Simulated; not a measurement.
# Is TiZnSi in the AlB2 type a stable metal?

Question: is the lattice of TiZnSi in the AlB2 type stable, and if so, what are its coupling constant and resistivity?

Main program and level: unnamed code; DFT PBEsol, scalar-relativistic, plane waves, PAW; PAW set soft_1.

The structure was built from a prototype and need not be the compound's stable phase.

## 1. Starting point

The structure is hexagonal, space group P-6m2 (No. 187). Conventional cell: a = 3.872 Å, b = 3.872 Å, c = 4.065 Å, α = 90.00°, β = 90.00°, γ = 120.00°. Ti has 6 Zn at 3.02 Å and 6 Si at 3.02 Å nearest. Nearest to Si lie 3 Zn at 2.24 Å and 6 Ti at 3.02 Å. Nearest to Zn lie 3 Si at 2.24 Å and 6 Ti at 3.02 Å. Farther neighbours are not listed.

## 2. Rough relaxation

The start is far from rest, so a relaxation with loose thresholds does the first part.

Contents of input.yaml:

```yaml
crystal:
  lattice:
    - [3.87181, 0.0, 0.0]
    - [-1.9359, 3.35308, 0.0]
    - [0.0, 0.0, 4.0654]
  atoms:
    - { symbol: Ti, position: [0.0, 0.0, 0.0] }
    - { symbol: Si, position: [0.33333333, 0.66666667, 0.5] }
    - { symbol: Zn, position: [0.66666667, 0.33333333, 0.5] }
kpoints:
  mp_grid: { grid: [6, 6, 6] }
hamiltonian:
  xc: pbesol
  pseudopotentials: { kind: paw, paw: { folder: soft_1 }, xc_functional: pbe }
scf:
  occupations: { method: gaussian, width: 0.1 }
output:
  forces: true
  stress: true
  eigenvalues: true
relax:
  adjacent_minimum: "off"
  f_tol: 0.05
  max_steps: 80
  cell: { stress_tol: 0.5 }
```

Command:

```
$ dft run input.yaml --threads 4 --pin off --max-ram 12288MiB --backend cpu --events-out ev --progress --plain --runs-dir out
```

Numbers of over 12 decimals in the logs are rounded to 6 here.

Output:

```text
The last accepted step is kept in <dir> (removed where the run ends without a failure and the disk answers)
Engine: dft, aarch64-unknown-linux-gnu
Pseudopotentials: kind: paw
Pseudopotential: Ti, paw, valence charge 12, recommended cutoff 420 eV (normal), soft_1/Ti.paw
Pseudopotential: Si, paw, valence charge 4, recommended cutoff 420 eV (normal), soft_1/Si.paw
Pseudopotential: Zn, paw, valence charge 12, recommended cutoff 420 eV (normal), soft_1/Zn.paw
Functional definition: PBEsol
  exchange = pbesol_x
  correlation = pbesol_c
Crystal: 3 atoms, lattice volume = 52.779 Å³
Basis set: ecut = 420 eV, 1033 PW (Γ), exchange–correlation on 54×54×60 points (8 copies of the dense FFT grid, shifted against one another)
Bands: 18, of which v1, the nominal top of the filled ones, is band 14 counted from 1 (13 counted from 0)
Symmetry: 12 space group operations
Space group: P-6m2 (ITA 187), of the structure as read, at distance tolerance 3.8e-5 Å
k-points: 28 of 216 (time reversal used)
Non-local potential: Ti, projectors of the file, l = 0: 3, l = 1: 2, l = 2: 3, l = 3: 1
Non-local potential: Si, projectors of the file, l = 0: 2, l = 1: 2, l = 2: 1
Non-local potential: Zn, projectors of the file, l = 0: 2, l = 1: 2, l = 2: 3, l = 3: 1
PAW form: soft (Blöchl's): semilocal exchange-correlation on the pseudo side does not see the compensation charge
PAW frozen core: Ti, regenerated for the run's functional, and the local potential with it (the file was generated under x = pbe(κ = 0.804, μ = 0.219515), c = pbe(β = 0.066725))
PAW frozen core: Si, regenerated for the run's functional, and the local potential with it (the file was generated under x = pbe(κ = 0.804, μ = 0.219515), c = pbe(β = 0.066725))
PAW frozen core: Zn, regenerated for the run's functional, and the local potential with it (the file was generated under x = pbe(κ = 0.804, μ = 0.219515), c = pbe(β = 0.066725))
PAW one-centre angular grid: Ti, 590 points (default); XC on 64 Gauss nodes
PAW one-centre angular grid: Si, 110 points (default); XC on 64 Gauss nodes
PAW one-centre angular grid: Zn, 590 points (default); XC on 64 Gauss nodes
Initial density: superposition of atomic densities (chi_scale 0.1, normalization cell, long waves kept (reshape's long-wave potential 0.00 eV rms))
Initial wavefunctions: pseudopotential atomic-orbital guess
Functional: x = pbesol(κ = 0.804, μ = 0.123457), c = pbesol(β = 0.046)
SCF iter   1: F=—  HF=-6377.017199 eV  |F-HF|=—  |Δ(HF+E_count)|=         —  Δρ=8.29e-2  dr2=2.70e0  ethr=3.10e-3  ⟨swp⟩=5.4  Hψ=2605  notcnv=0
preconditioner: auto → Kerker (q_TF=auto, 2.455 Å⁻¹)  [metal: Δε(μ)=0.064 eV  Ē_g=6.311 eV  σ=0.100 eV  W_gap=0.34  n_scr=20 (ndim 8)  ℏωp=22.9 eV  f_vac=0.000  D(μ)=1.89/eV (n_scr^D=20)]
SCF iter   2: F=—  HF=-6376.468491 eV  |F-HF|=—  |Δ(HF+E_count)|=   5.49e-1  Δρ=2.23e-2  dr2=2.21e-1  ethr=3.10e-3  ⟨swp⟩=2.0  Hψ=1109  notcnv=0
SCF iter   3: F=—  HF=-6376.388457 eV  |F-HF|=—  |Δ(HF+E_count)|=   8.00e-2  Δρ=1.42e-2  dr2=1.20e-1  ethr=7.91e-4  ⟨swp⟩=2.0  Hψ=1097  notcnv=0
SCF iter   4: F=—  HF=-6376.362349 eV  |F-HF|=—  |Δ(HF+E_count)|=   2.61e-2  Δρ=4.79e-3  dr2=4.67e-3  ethr=4.28e-4  ⟨swp⟩=2.0  Hψ=895  notcnv=0
SCF iter   5: F=—  HF=-6376.365044 eV  |F-HF|=—  |Δ(HF+E_count)|=   2.69e-3  Δρ=1.87e-3  dr2=1.22e-3  ethr=1.67e-5  ⟨swp⟩=2.0  Hψ=939  notcnv=0
SCF iter   6: F=—  HF=-6376.364726 eV  |F-HF|=—  |Δ(HF+E_count)|=   3.18e-4  Δρ=2.66e-4  dr2=1.59e-5  ethr=4.37e-6  ⟨swp⟩=2.0  Hψ=674  notcnv=0
SCF iter   7: F=—  HF=-6376.364738 eV  |F-HF|=—  |Δ(HF+E_count)|=   1.28e-5  Δρ=6.35e-5  dr2=2.02e-6  ethr=5.66e-8  ⟨swp⟩=2.0  Hψ=728  notcnv=0
SCF iter   8: F=—  HF=-6376.364738 eV  |F-HF|=—  |Δ(HF+E_count)|=   2.04e-7  Δρ=1.48e-5  dr2=1.49e-7  ethr=7.21e-9  ⟨swp⟩=1.9  Hψ=594  notcnv=0
SCF iter   9: F=-6376.364738 eV  HF=-6376.364738 eV  |F-HF|=2.88e-9  |Δ(HF+E_count)|=   3.91e-8  Δρ=3.03e-6  dr2=6.39e-9  ethr=3.57e-10  ⟨swp⟩=5.1  Hψ=2025  notcnv=0
SCF 1 converged in 9 iterations: F = -6376.364738 eV  dr2 = 6.39e-9
  greatest PAW one-centre occupation: 0.998 electrons in one spin orbital (limit 2), on the Ti atom at site 0 (counted from 0), in its partial waves of l = 0
relax step   1: F+E_penalty+E_count = -6376.36473808 eV  Δ(F+E_penalty+E_count) = +0.000e0 eV  max|allowed force component| = 1.110e-16 eV/Å  Δτ_max = 0.0000 Å  P = -10.050 GPa  Ω = 52.779 Å³  (9 SCF iters, dr2 threshold 1.00e-7 eV, accepted)
Crystal: 3 atoms, lattice volume = 50.022 Å³
Basis set: ecut = 420 eV, 997 PW (Γ), exchange–correlation on 54×54×60 points (8 copies of the dense FFT grid, shifted against one another)
Initial density: handed on by an earlier stage of this run
Initial wavefunctions: those handed on with the density
iter 1 solved again at ethr=5.66e-5 eV; its pass at ethr=3.10e-3 eV (dr2=1.58e-2 eV) is discarded
SCF iter   1: F=—  HF=-6376.746291 eV  |F-HF|=—  |Δ(HF+E_count)|=         —  Δρ=5.77e-3  dr2=1.71e-2  ethr=5.66e-5  ⟨swp⟩=2.0  Hψ=3114  notcnv=0
preconditioner: auto → none  [metal: Δε(μ)=0.063 eV  Ē_g=7.216 eV  σ=0.100 eV  W_gap=0.34  n_scr=8 (ndim 8)  ℏωp=23.5 eV  f_vac=0.000  D(μ)=1.53/eV (n_scr^D=8)]
SCF iter   2: F=—  HF=-6376.742196 eV  |F-HF|=—  |Δ(HF+E_count)|=   4.09e-3  Δρ=3.31e-3  dr2=2.40e-3  ethr=5.66e-5  ⟨swp⟩=2.0  Hψ=803  notcnv=0
SCF iter   3: F=—  HF=-6376.741345 eV  |F-HF|=—  |Δ(HF+E_count)|=   8.52e-4  Δρ=6.75e-4  dr2=2.29e-4  ethr=8.58e-6  ⟨swp⟩=2.0  Hψ=888  notcnv=0
SCF iter   4: F=—  HF=-6376.741328 eV  |F-HF|=—  |Δ(HF+E_count)|=   1.67e-5  Δρ=2.66e-4  dr2=1.24e-5  ethr=8.16e-7  ⟨swp⟩=2.0  Hψ=752  notcnv=0
SCF iter   5: F=—  HF=-6376.741340 eV  |F-HF|=—  |Δ(HF+E_count)|=   1.26e-5  Δρ=7.16e-5  dr2=1.39e-6  ethr=4.43e-8  ⟨swp⟩=2.0  Hψ=771  notcnv=0
SCF iter   6: F=-6376.741340 eV  HF=-6376.741340 eV  |F-HF|=2.55e-8  |Δ(HF+E_count)|=   2.09e-7  Δρ=7.58e-6  dr2=2.25e-8  ethr=1.07e-9  ⟨swp⟩=6.0  Hψ=2507  notcnv=0
SCF 2 converged in 6 iterations: F = -6376.741340 eV  dr2 = 2.25e-8
relax step   2: F+E_penalty+E_count = -6376.74134023 eV  Δ(F+E_penalty+E_count) = -3.766e-1 eV  max|allowed force component| = 6.785e-17 eV/Å  Δτ_max = 0.0000 Å  P = -8.032 GPa  Ω = 50.022 Å³  energy of the carried Pulay correction = +4.865e-4 eV  (6 SCF iters, dr2 threshold 3.00e-7 eV, accepted)
Crystal: 3 atoms, lattice volume = 47.375 Å³
Basis set: ecut = 420 eV, 913 PW (Γ), exchange–correlation on 54×54×60 points (8 copies of the dense FFT grid, shifted against one another)
iter 1 solved again at ethr=7.69e-5 eV; its pass at ethr=3.10e-3 eV (dr2=2.15e-2 eV) is discarded
SCF iter   1: F=—  HF=-6377.050414 eV  |F-HF|=—  |Δ(HF+E_count)|=         —  Δρ=6.35e-3  dr2=2.19e-2  ethr=7.69e-5  ⟨swp⟩=2.0  Hψ=3391  notcnv=0
preconditioner: auto → none  [metal: Δε(μ)=0.087 eV  Ē_g=7.449 eV  σ=0.100 eV  W_gap=0.46  n_scr=8 (ndim 8)  ℏωp=24.1 eV  f_vac=0.000  D(μ)=1.08/eV (n_scr^D=8)]
SCF iter   2: F=—  HF=-6377.045075 eV  |F-HF|=—  |Δ(HF+E_count)|=   5.34e-3  Δρ=3.34e-3  dr2=2.34e-3  ethr=7.69e-5  ⟨swp⟩=2.0  Hψ=782  notcnv=0
SCF iter   3: F=—  HF=-6377.044278 eV  |F-HF|=—  |Δ(HF+E_count)|=   7.97e-4  Δρ=7.80e-4  dr2=3.01e-4  ethr=8.36e-6  ⟨swp⟩=2.2  Hψ=958  notcnv=0
SCF iter   4: F=—  HF=-6377.044246 eV  |F-HF|=—  |Δ(HF+E_count)|=   3.17e-5  Δρ=2.93e-4  dr2=1.92e-5  ethr=1.08e-6  ⟨swp⟩=2.0  Hψ=731  notcnv=0
SCF iter   5: F=—  HF=-6377.044260 eV  |F-HF|=—  |Δ(HF+E_count)|=   1.39e-5  Δρ=8.49e-5  dr2=2.56e-6  ethr=6.85e-8  ⟨swp⟩=2.0  Hψ=822  notcnv=0
SCF iter   6: F=-6377.044260 eV  HF=-6377.044260 eV  |F-HF|=4.31e-8  |Δ(HF+E_count)|=   2.10e-7  Δρ=1.28e-5  dr2=4.55e-8  ethr=1.07e-9  ⟨swp⟩=5.3  Hψ=2920  notcnv=0
SCF 3 converged in 6 iterations: F = -6377.044260 eV  dr2 = 4.55e-8
relax step   3: F+E_penalty+E_count = -6377.04425990 eV  Δ(F+E_penalty+E_count) = -3.029e-1 eV  max|allowed force component| = 5.821e-17 eV/Å  Δτ_max = 0.0000 Å  P = -5.119 GPa  Ω = 47.375 Å³  energy of the carried Pulay correction = +9.786e-4 eV  (6 SCF iters, dr2 threshold 3.00e-7 eV, accepted)
[...]
relax step   4: F+E_penalty+E_count = -6377.24638098 eV  Δ(F+E_penalty+E_count) = -2.021e-1 eV  max|allowed force component| = 5.860e-17 eV/Å  Δτ_max = 0.0000 Å  P = -1.709 GPa  Ω = 45.032 Å³  energy of the carried Pulay correction = +1.437e-3 eV  (6 SCF iters, dr2 threshold 3.00e-7 eV, accepted)
[...]
relax step   5: F+E_penalty+E_count = -6377.34866017 eV  Δ(F+E_penalty+E_count) = -1.023e-1 eV  max|allowed force component| = 4.009e-17 eV/Å  Δτ_max = 0.0000 Å  P = +1.155 GPa  Ω = 43.206 Å³  energy of the carried Pulay correction = +1.813e-3 eV  (6 SCF iters, dr2 threshold 3.00e-7 eV, accepted)
[...]
relax step   6: F+E_penalty+E_count = -6377.39875497 eV  Δ(F+E_penalty+E_count) = -5.009e-2 eV  max|allowed force component| = 1.264e-16 eV/Å  Δτ_max = 0.0000 Å  P = -0.609 GPa  Ω = 42.997 Å³  energy of the carried Pulay correction = +1.868e-3 eV  (6 SCF iters, dr2 threshold 3.00e-7 eV, accepted)
[...]
relax step   7: F+E_penalty+E_count = -6377.42758393 eV  Δ(F+E_penalty+E_count) = -2.883e-2 eV  max|allowed force component| = 8.789e-17 eV/Å  Δτ_max = 0.0000 Å  P = +2.564 GPa  Ω = 41.426 Å³  energy of the carried Pulay correction = +2.206e-3 eV  (6 SCF iters, dr2 threshold 3.00e-7 eV, accepted)
[...]
relax step   8: F+E_penalty+E_count = -6377.43409425 eV  Δ(F+E_penalty+E_count) = -6.510e-3 eV  max|allowed force component| = 1.203e-16 eV/Å  Δτ_max = 0.0000 Å  P = -0.489 GPa  Ω = 42.417 Å³  energy of the carried Pulay correction = +1.997e-3 eV  (6 SCF iters, dr2 threshold 3.00e-7 eV, accepted)
[...]
relax step   9: F+E_penalty+E_count = -6377.43447230 eV  Δ(F+E_penalty+E_count) = -3.780e-4 eV  max|allowed force component| = 6.476e-17 eV/Å  Δτ_max = 0.0000 Å  P = -0.030 GPa  Ω = 42.249 Å³  energy of the carried Pulay correction = +2.033e-3 eV  (6 SCF iters, dr2 threshold 3.00e-7 eV, accepted)
Basis set: ecut = 420 eV, 837 PW (Γ), exchange–correlation on 60×60×40 points (8 copies of the dense FFT grid, shifted against one another)
Initial wavefunctions: pseudopotential atomic-orbital guess (no wavefunctions were taken with the density)
iter 1 solved again at ethr=8.58e-8 eV; its pass at ethr=3.10e-3 eV (dr2=2.40e-5 eV) is discarded
SCF iter   1: F=—  HF=-6377.432758 eV  |F-HF|=—  |Δ(HF+E_count)|=         —  Δρ=5.60e-4  dr2=9.15e-6  ethr=8.58e-8  ⟨swp⟩=3.0  Hψ=4078  notcnv=0
preconditioner: auto → none  [metal: Δε(μ)=0.062 eV  Ē_g=7.988 eV  σ=0.100 eV  W_gap=0.33  n_scr=8 (ndim 8)  ℏωp=25.5 eV  f_vac=0.000  D(μ)=2.29/eV (n_scr^D=26)]
SCF iter   2: F=—  HF=-6377.432778 eV  |F-HF|=—  |Δ(HF+E_count)|=   1.96e-5  Δρ=3.19e-4  dr2=6.58e-6  ethr=3.27e-8  ⟨swp⟩=2.0  Hψ=665  notcnv=0
SCF iter   3: F=—  HF=-6377.432780 eV  |F-HF|=—  |Δ(HF+E_count)|=   1.96e-6  Δρ=1.58e-4  dr2=5.88e-6  ethr=2.35e-8  ⟨swp⟩=2.0  Hψ=771  notcnv=0
SCF iter   4: F=—  HF=-6377.432778 eV  |F-HF|=—  |Δ(HF+E_count)|=   2.12e-6  Δρ=1.05e-5  dr2=7.83e-9  ethr=2.10e-8  ⟨swp⟩=2.0  Hψ=683  notcnv=0
SCF iter   5: F=—  HF=-6377.432783 eV  |F-HF|=—  |Δ(HF+E_count)|=   5.41e-6  Δρ=2.52e-6  dr2=4.96e-10  ethr=2.80e-11  ⟨swp⟩=2.1  Hψ=793  notcnv=0
SCF iter   6: F=-6377.432783 eV  HF=-6377.432783 eV  |F-HF|=2.36e-11  |Δ(HF+E_count)|=  4.92e-10  Δρ=2.92e-7  dr2=3.43e-11  ethr=1.77e-12  ⟨swp⟩=2.0  Hψ=1663  notcnv=0
SCF 10 converged in 6 iterations: F = -6377.432783 eV  dr2 = 3.43e-11
relax step  10: F+E_penalty+E_count = -6377.43278334 eV  Δ(F+E_penalty+E_count) = +1.689e-3 eV  max|allowed force component| = 7.710e-17 eV/Å  Δτ_max = 0.0000 Å  P = -0.027 GPa  Ω = 42.249 Å³  stress off target by 3.02e-2 GPa  SCF on the basis re-selected at this cell (its energy is not comparable with the rows above)  (6 SCF iters)
basis re-selected at this cell: Δ(F+E_penalty+E_count) = +1.689e-3 eV, ΔP = +0.003 GPa vs the last step (what re-selecting the basis moved, of the pressure what is left beyond the Pulay correction that the steps carried, after the strain that the cell walked since its last selection, with what the two solves' SCF thresholds leave and, on support functions, any second-order correction that the steps lacked; it is no measure of the basis error at this ecutwfc). The dense FFT grid was sized anew with the basis: this SCF ran on 30×30×20 points, the steps before it on 27×27×30, so part of this shift can come from that change (see relax.cell in the input reference). [rest of the remark cut]
SCF converged after 6 iterations
Free energy (F): -6377.432783 eV
Harris-Foulkes:  -6377.432783 eV  (|F-HF|=2.36e-11)
Internal energy: -6377.421334 eV  (E = F + TS)
E sigma→0 (E₀):  -6377.427058 eV
Entropy (-TS):   -0.011450 eV (-3.817 meV/atom)
Fermi energy:    13.577289 eV
--- Per-component energies (eV) ---
  E_band       = -61.708241
  E_kinetic    = 475.207764
  E_local      = -2788.005323  (includes V_loc(G=0)·N_el)
  E_nonlocal   = 900.424138
  E_hartree    = 1094.660962
  E_xc         = -252.541999
  E_vxc        = -248.939919  (∫ρ·V_xc dr)
  E_paw        = -3371.894104  (= ΣΔE_a)
  E_vpaw       = -589.716407  (= ΣTr[D̂ρ^β])
  E_aug_tail   = -0.000312  (compensation charges beyond the density's cutoff)
  E_ewald      = -2436.240761
  E_core_change = 0.968301  (= ΣΔE_core)
  E_smearing   = -0.011450  (= −TS)
  E_closure    = 0.000000  (closes the sum)
  Σ components = -6377.432783   (vs F -6377.432783, Δ=0.00e0)
--- Forces (eV/Å), atoms counted from 1 ---
  atom   1  Ti     0.00000000     0.00000000     0.00000000
  atom   2  Si     0.00000000    -0.00000000    -0.00000000
  atom   3  Zn    -0.00000000     0.00000000     0.00000000
  max |Σ_I F_I| component: 1.85e-17 eV/Å
--- Stress (GPa, compression-positive) ---
       -0.030233      -0.000000       0.000000
       -0.000000      -0.030233      -0.000000
        0.000000      -0.000000      -0.019713
  P = ⅓ Tr σ = -0.0267 GPa (-0.267 kbar)
--- Band table (eV; the first three rows and the last of 28) ---
  k-point 0: bands = [... 10 lower, 10.3784, 10.3784, 12.0034, 13.8809, 15.0064, 15.0064, 15.3966, 15.3966]
  k-point 1: bands = [... 10 lower, 10.8040, 10.8040, 11.7618, 13.5934, 13.5934, 14.1294, 15.1091, 17.0000]
  k-point 2: bands = [... 10 lower, 9.3178, 11.9734, 11.9734, 12.5638, 12.5638, 15.2194, 15.6908, 15.7345]
  k-point 27: bands = [... 10 lower, 8.1531, 9.5139, 10.1751, 11.1573, 14.2393, 15.1188, 15.3370, 15.5057]
--- Relaxed structure (9 steps of the walk, 9 accepted, 1 SCFs on fresh bases) ---
  F+E_penalty+E_count = -6377.43278334 eV   max|allowed force component| = 7.710e-17 eV/Å   (the final SCF, on the basis selected at the relaxed cell)
  cell:  # Å, volume = 42.2488 Å³
    - [4.049854, -3.019500469209548e-6, 0]
    - [-2.024924, 3.507278, 1.3796616653711489e-17]
    - [0, 1.6727513967545115e-17, 2.974442]
  atoms:
    - { symbol: Ti, position: [0, 0, 0] }
    - { symbol: Si, position: [0.333333, 0.666667, 0.5] }
    - { symbol: Zn, position: [0.666667, 0.333333, 0.5] }
```

Run time: 9.5 s. Hardware: 4 threads of Arm Neoverse V2, shared host; peak memory 0.38 GiB.

Relaxation path:

```csv
step,energy less that of the first step (eV),largest force component (eV/Å),pressure (GPa),volume (Å³)
1,0.0000,0.0000,-10.05,52.78
2,-0.3766,0.0000,-8.03,50.02
3,-0.6795,0.0000,-5.12,47.37
4,-0.8816,0.0000,-1.71,45.03
5,-0.9839,0.0000,1.16,43.21
6,-1.0340,0.0000,-0.61,43.00
7,-1.0628,0.0000,2.56,41.43
8,-1.0694,0.0000,-0.49,42.42
9,-1.0697,0.0000,-0.03,42.25
10*,-1.0680,0.0000,-0.03,42.25
```

Relaxation steps marked * repeat the geometry before them on a plane-wave basis chosen anew for their cell, so energy and pressure can jump there.

The run keeps the 12 symmetry operations that it works with, so distortions that break them were not tested.

```csv
cell as run,before,after,change
a (Å),3.872,4.050,+4.6 %
b (Å),3.872,4.050,+4.6 %
c (Å),4.065,2.974,-26.8 %
volume (Å³/atom),17.59,14.08,-20.0 %
```

Final coordinates:

```xyz
3
Lattice="4.0499 0.0000 0.0000 -2.0249 3.5073 0.0000 0.0000 0.0000 2.9744" Properties=species:S:1:pos:R:3 pbc="T T T"
Ti    0.0000    0.0000    0.0000
Si    0.0000    2.3382    1.4872
Zn    2.0249    1.1691    1.4872
```

Numbers from this step:

```yaml
pressure: -0.02673 GPa
volume_per_atom: 14.08 Å³/atom
metallic_on_mesh: yes
gap_on_the_k_mesh: 0 eV
```

The largest force is now zero by symmetry and the largest stress component 0.030 GPa.

## 3. Relaxing cell and atoms

Lattice constant and positions set the bands and the force constants, so the cell is relaxed first.

input.yaml, the sections that differ from step 2:

```yaml
crystal:
  lattice:
    - [4.0498541671, -3.0195e-06, 0.0]
    - [-2.0249244686, 3.5072781001, 0.0]
    - [0.0, 0.0, 2.9744416499]
  atoms:
    - { symbol: Ti, position: [0.0, 0.0, 0.0] }
    - { symbol: Si, position: [0.3333333333, 0.6666666667, 0.5] }
    - { symbol: Zn, position: [0.6666666667, 0.3333333333, 0.5] }
kpoints:
  mp_grid: { grid: [9, 9, 10] }
relax:
  adjacent_minimum: "off"
  f_tol: 0.005
  max_steps: 80
  cell: { stress_tol: 0.05 }
# hamiltonian, scf, output: as in step 2
```

Output:

```text
[the first part of the log is left out]
  E_paw        = -3372.003624  (= ΣΔE_a)
  E_vpaw       = -589.907023  (= ΣTr[D̂ρ^β])
  E_aug_tail   = -0.000271  (compensation charges beyond the density's cutoff)
  E_ewald      = -2440.453997
  E_core_change = 0.968301  (= ΣΔE_core)
  E_smearing   = -0.012563  (= −TS)
  E_closure    = -0.000000  (closes the sum)
  Σ components = -6377.430330   (vs F -6377.430330, Δ=0.00e0)
[...]
--- Stress (GPa, compression-positive) ---
        0.003248       0.000000      -0.000000
        0.000000       0.003248       0.000000
       -0.000000       0.000000       0.001386
  P = ⅓ Tr σ = 0.0026 GPa (0.026 kbar)
--- Band table (eV; the first three rows and the last of 72) ---
[...]
--- Relaxed structure (6 steps of the walk, 5 accepted, 1 SCFs on fresh bases) ---
[...]
cell:  # Å, volume = 41.9761 Å³
    - [4.104237, -3.0600388197891275e-6, 0]
    - [-2.052116, 3.554375, 1.24494108328614e-18]
    - [0, 1.0558058141173969e-18, 2.877441]
  atoms:
    - { symbol: Ti, position: [0, 0, 0] }
    - { symbol: Si, position: [0.333333, 0.666667, 0.5] }
    - { symbol: Zn, position: [0.666667, 0.333333, 0.5] }
```

Wall time 11 s (4 threads); peak memory 0.42 GiB; 39 s of CPU time.

The steps of the relaxation:

```
step  energy less that of the first step (eV)  largest force component (eV/Å)  pressure (GPa)  volume (Å³)
   1                                   0.0000                          0.0000            0.05        42.25
   2                                  -0.0058                          0.0000            0.70        41.94
   3                                   0.0039                          0.0000            0.63        41.65
   4                                  -0.0118                          0.0000           -0.30        42.10
   5                                  -0.0124                          0.0000           -0.04        41.99
   6                                  -0.0124                          0.0000            0.00        41.98
   7                                  -0.0123                          0.0000            0.00        41.98
```

The log counts 1 steps on a newly chosen plane-wave basis, not all of them marked here; energy and pressure can jump at such steps. Relaxation step 3 was tried and not accepted.

```csv
"conventional cell, symmetrised",before,after,change
a (Å),4.050,4.104,+1.3 %
b (Å),4.050,4.104,+1.3 %
c (Å),2.974,2.877,-3.3 %
volume (Å³/atom),14.08,13.99,-0.6 %
```

Final coordinates:

```xyz
3
Lattice="4.1042 0.0000 0.0000 -2.0521 3.5544 0.0000 0.0000 0.0000 2.8774" Properties=species:S:1:pos:R:3 pbc="T T T"
Ti    0.0000    0.0000    0.0000
Si    0.0000    2.3696    1.4387
Zn    2.0521    1.1848    1.4387
```

This step gave:

```
pressure        : 0.002627 GPa
volume per atom : 13.99 Å³/atom
```

The largest force is now zero by symmetry and the largest stress component 0.0032 GPa.

(Continued in part 2 of 3.)

[Logs are printed without paths, hosts, clocks, repeated set-up lines and the standing remarks that a program may print on its own settings, such as how far it seeks lower states.]

[Hosts, paths, dates, database ids (printed as entryN), source tags and the programs' standing remarks are cut or masked in the printed files.]
